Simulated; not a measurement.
# Is the response still linear at 0.4 V/Å? 2H-WSSe 3 layers, 2H (AA')

The dipole of a slab grows in proportion to a weak field along its normal. Does the weak-field slope carry to a strong field?

How it was computed: unnamed code, plane waves with PAW datasets (the program's set soft_2), PBE-D3(BJ); atoms held at their relaxed places, 18 Å of vacuum, dipole correction, cell area 8.96 Å², 18×18 k-points, smearing 0.02585 eV. Without field the slab has a gap of 0.36 eV.

```tsv
run	field (V/Å)	dipole (e·Å)
run 1	−0.10	−0.18043
run 2	−0.05	−0.14040
run 3	0.00	−0.10035
run 4	0.05	−0.06020
run 5	0.10	−0.01979
run 6	0.40	?
```

Q: Estimate the withheld value from the rows shown.

A least-squares line through the 5 rows shown has slope 0.802960 and intercept −0.100234; no row lies more than 0.00015 e·Å off it. A perfect conductor with that slope would be 180.95 × 0.80296 / 8.96 = 16.22 Å thick. At 0.40 it gives 0.802960 × 0.40 + (−0.100234) = 0.22095 e·Å, beyond the rows fitted. Rounding and scatter of the rows alone allow about ±0.00059 e·Å there.

The run itself gives 0.23692 e·Å: a miss of +0.01597 e·Å. That is 5.0 % of the induced dipole, a departure from the straight line; meanwhile the gap has gone from 0.36 eV to under 0.05 eV.

Caveats: Ions are held, so this is the electronic response. Of the series that stay linear within 1 %, this collection keeps about one in seven, and it keeps all that bend. With a small gap or none the response hangs on mesh and smearing, which were not varied here. Spin-orbit coupling is left out, which changes the bands of elements this heavy.

Measured cost of this study's runs, whether or not they are used above (PBE-D3(BJ), WSeS, 9 atoms, cutoff 420 eV), all on 4 threads of Intel Xeon at 2.50GHz (Skylake/Cascade Lake), shared host:

| run | k-mesh | runs | wall time |
| --- | --- | --- | --- |
| cell relaxation | 12×12×1 | 1 | 19 min |
| SCF, bands and DOS | 18×18×1 | 1 | 2.7 min |
| SCF and bands | 18×18×1 | 10 | 2.9 to 3.7 min each |

[Logs are printed without paths, hosts, clocks, repeated set-up lines and the standing remarks that a program may print on its own settings, such as how far it seeks lower states.]
